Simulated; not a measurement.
Computed results, one entry a study.

```
! title: Lattice dynamics of TaSb (built on the sites of a database entry of TaN)
! method: DFT LDA, scalar-relativistic, plane waves, norm-conserving pseudopotentials
! program: unnamed code
! settings of one run: cutoff 1142.88 eV, 12×12×10 k-mesh, 3×3×2 q-mesh, Methfessel-Paxton occupations, smearing width 0.15 eV
! cost: 2 runs, 10 min in all on 4 threads of Arm Neoverse V1, shared host (the runs of this entry)
! notes: The structure was built from a prototype and need not be the compound’s stable phase. The program’s warnings: eigensolver not converged and phonon interpolation lacks quadrupole term. With no gap, or one that is small against the smearing, the frequencies hang on the k mesh and the smearing, most of all near Kohn anomalies. Spin-orbit coupling is left out, which can matter for the heavy elements here. A phonon run warned that its eigensolver left some bands unconverged in a pass. The starting cell was built on a prototype and not taken from a measurement, so the phase need not exist. The q mesh stands for a supercell only 7.5 Å across, so branches between the solved wavevectors are rough. [rest of the remark cut]
! space group (within 0.01 Å): P-6m2
! volume per atom: 20.1 Å³
! electronic character: no gap on this mesh
! highest optical mode at the zone centre (no LO-TO term): 215 cm⁻¹
! lowest optical zone-centre mode: 198 cm⁻¹
! lowest mode on the q mesh (acoustic modes at Γ apart): 56.5 cm⁻¹
! highest frequency on the path or at a solved wavevector: 226 cm⁻¹
! zero-point energy per atom: 28.0 meV
! heat capacity at 300 K: 23.8 J/(mol atoms K)
! vibrational entropy at 300 K: 35.7 J/(mol atoms K)
! Debye temperature (second moment): 297 K
! imaginary modes on the 3×3×2 q mesh: none
CELL_PARAMETERS angstrom
3.52264 0.00000 0.00000
-1.76132 3.05069 0.00000
0.00000 0.00000 3.73303
ATOMIC_POSITIONS crystal
Ta 0.33333 0.66667 0.50000
Sb 0.00000 0.00000 0.00000
```

[Logs are printed without paths, hosts, clocks, repeated set-up lines and the standing remarks that a program may print on its own settings, such as how far it seeks lower states.]

[Hosts, paths, dates, database ids (printed as entryN), source tags and the programs' standing remarks are cut or masked in the printed files.]
